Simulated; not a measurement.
Computed results, one entry a study.

```xyz
6
Lattice="3.822 0.000 0.000 -1.911 3.310 0.000 0.000 0.000 44.267" Properties=species:S:1:pos:R:3 subject="The 3-layer silicene (AB) between two gates" method="plane-wave DFT, PBE-D3(BJ), built-in PAW (and 2 further levels or steps)" program="unnamed code" settings_of_one_run="cutoff 420 eV, 42×42×1 k-mesh, Fermi-Dirac occupations, smearing width 0.05 eV, 3 layers, stack 3-layer silicene (AB), gates two, opposite, displacement field 0, distance from the layer to a gate 4 Å" cost="9 runs, 13 min in all on 4 threads of Arm Neoverse V1, shared host (the runs of this entry)" notes="The program’s warnings: dispersion switch in reach and xc potential rough in thin density." gap_with_uncharged_gates="none" electrostatic_distance_between_the_gates="5.49 Å" geometric_distance_between_the_gates="15.0 Å" gap_at_5p43_v_nm="none"
Si    1.911    1.103   18.650
Si    0.000    2.206   19.295
Si    0.000    0.000   21.735
Si    1.911    1.103   22.513
Si    1.911    1.103   24.925
Si    0.000    2.206   25.617
```

[Logs are printed without paths, hosts, clocks, repeated set-up lines and the standing remarks that a program may print on its own settings, such as how far it seeks lower states.]

[Hosts, paths, dates, database ids (printed as entryN), source tags and the programs' standing remarks are cut or masked in the printed files.]

[Maps of the electrostatic potential energy from the program leave out the sawtooth potential of an applied field or a dipole correction, so their vacuum need not be flat; planar profiles and work functions include it.]
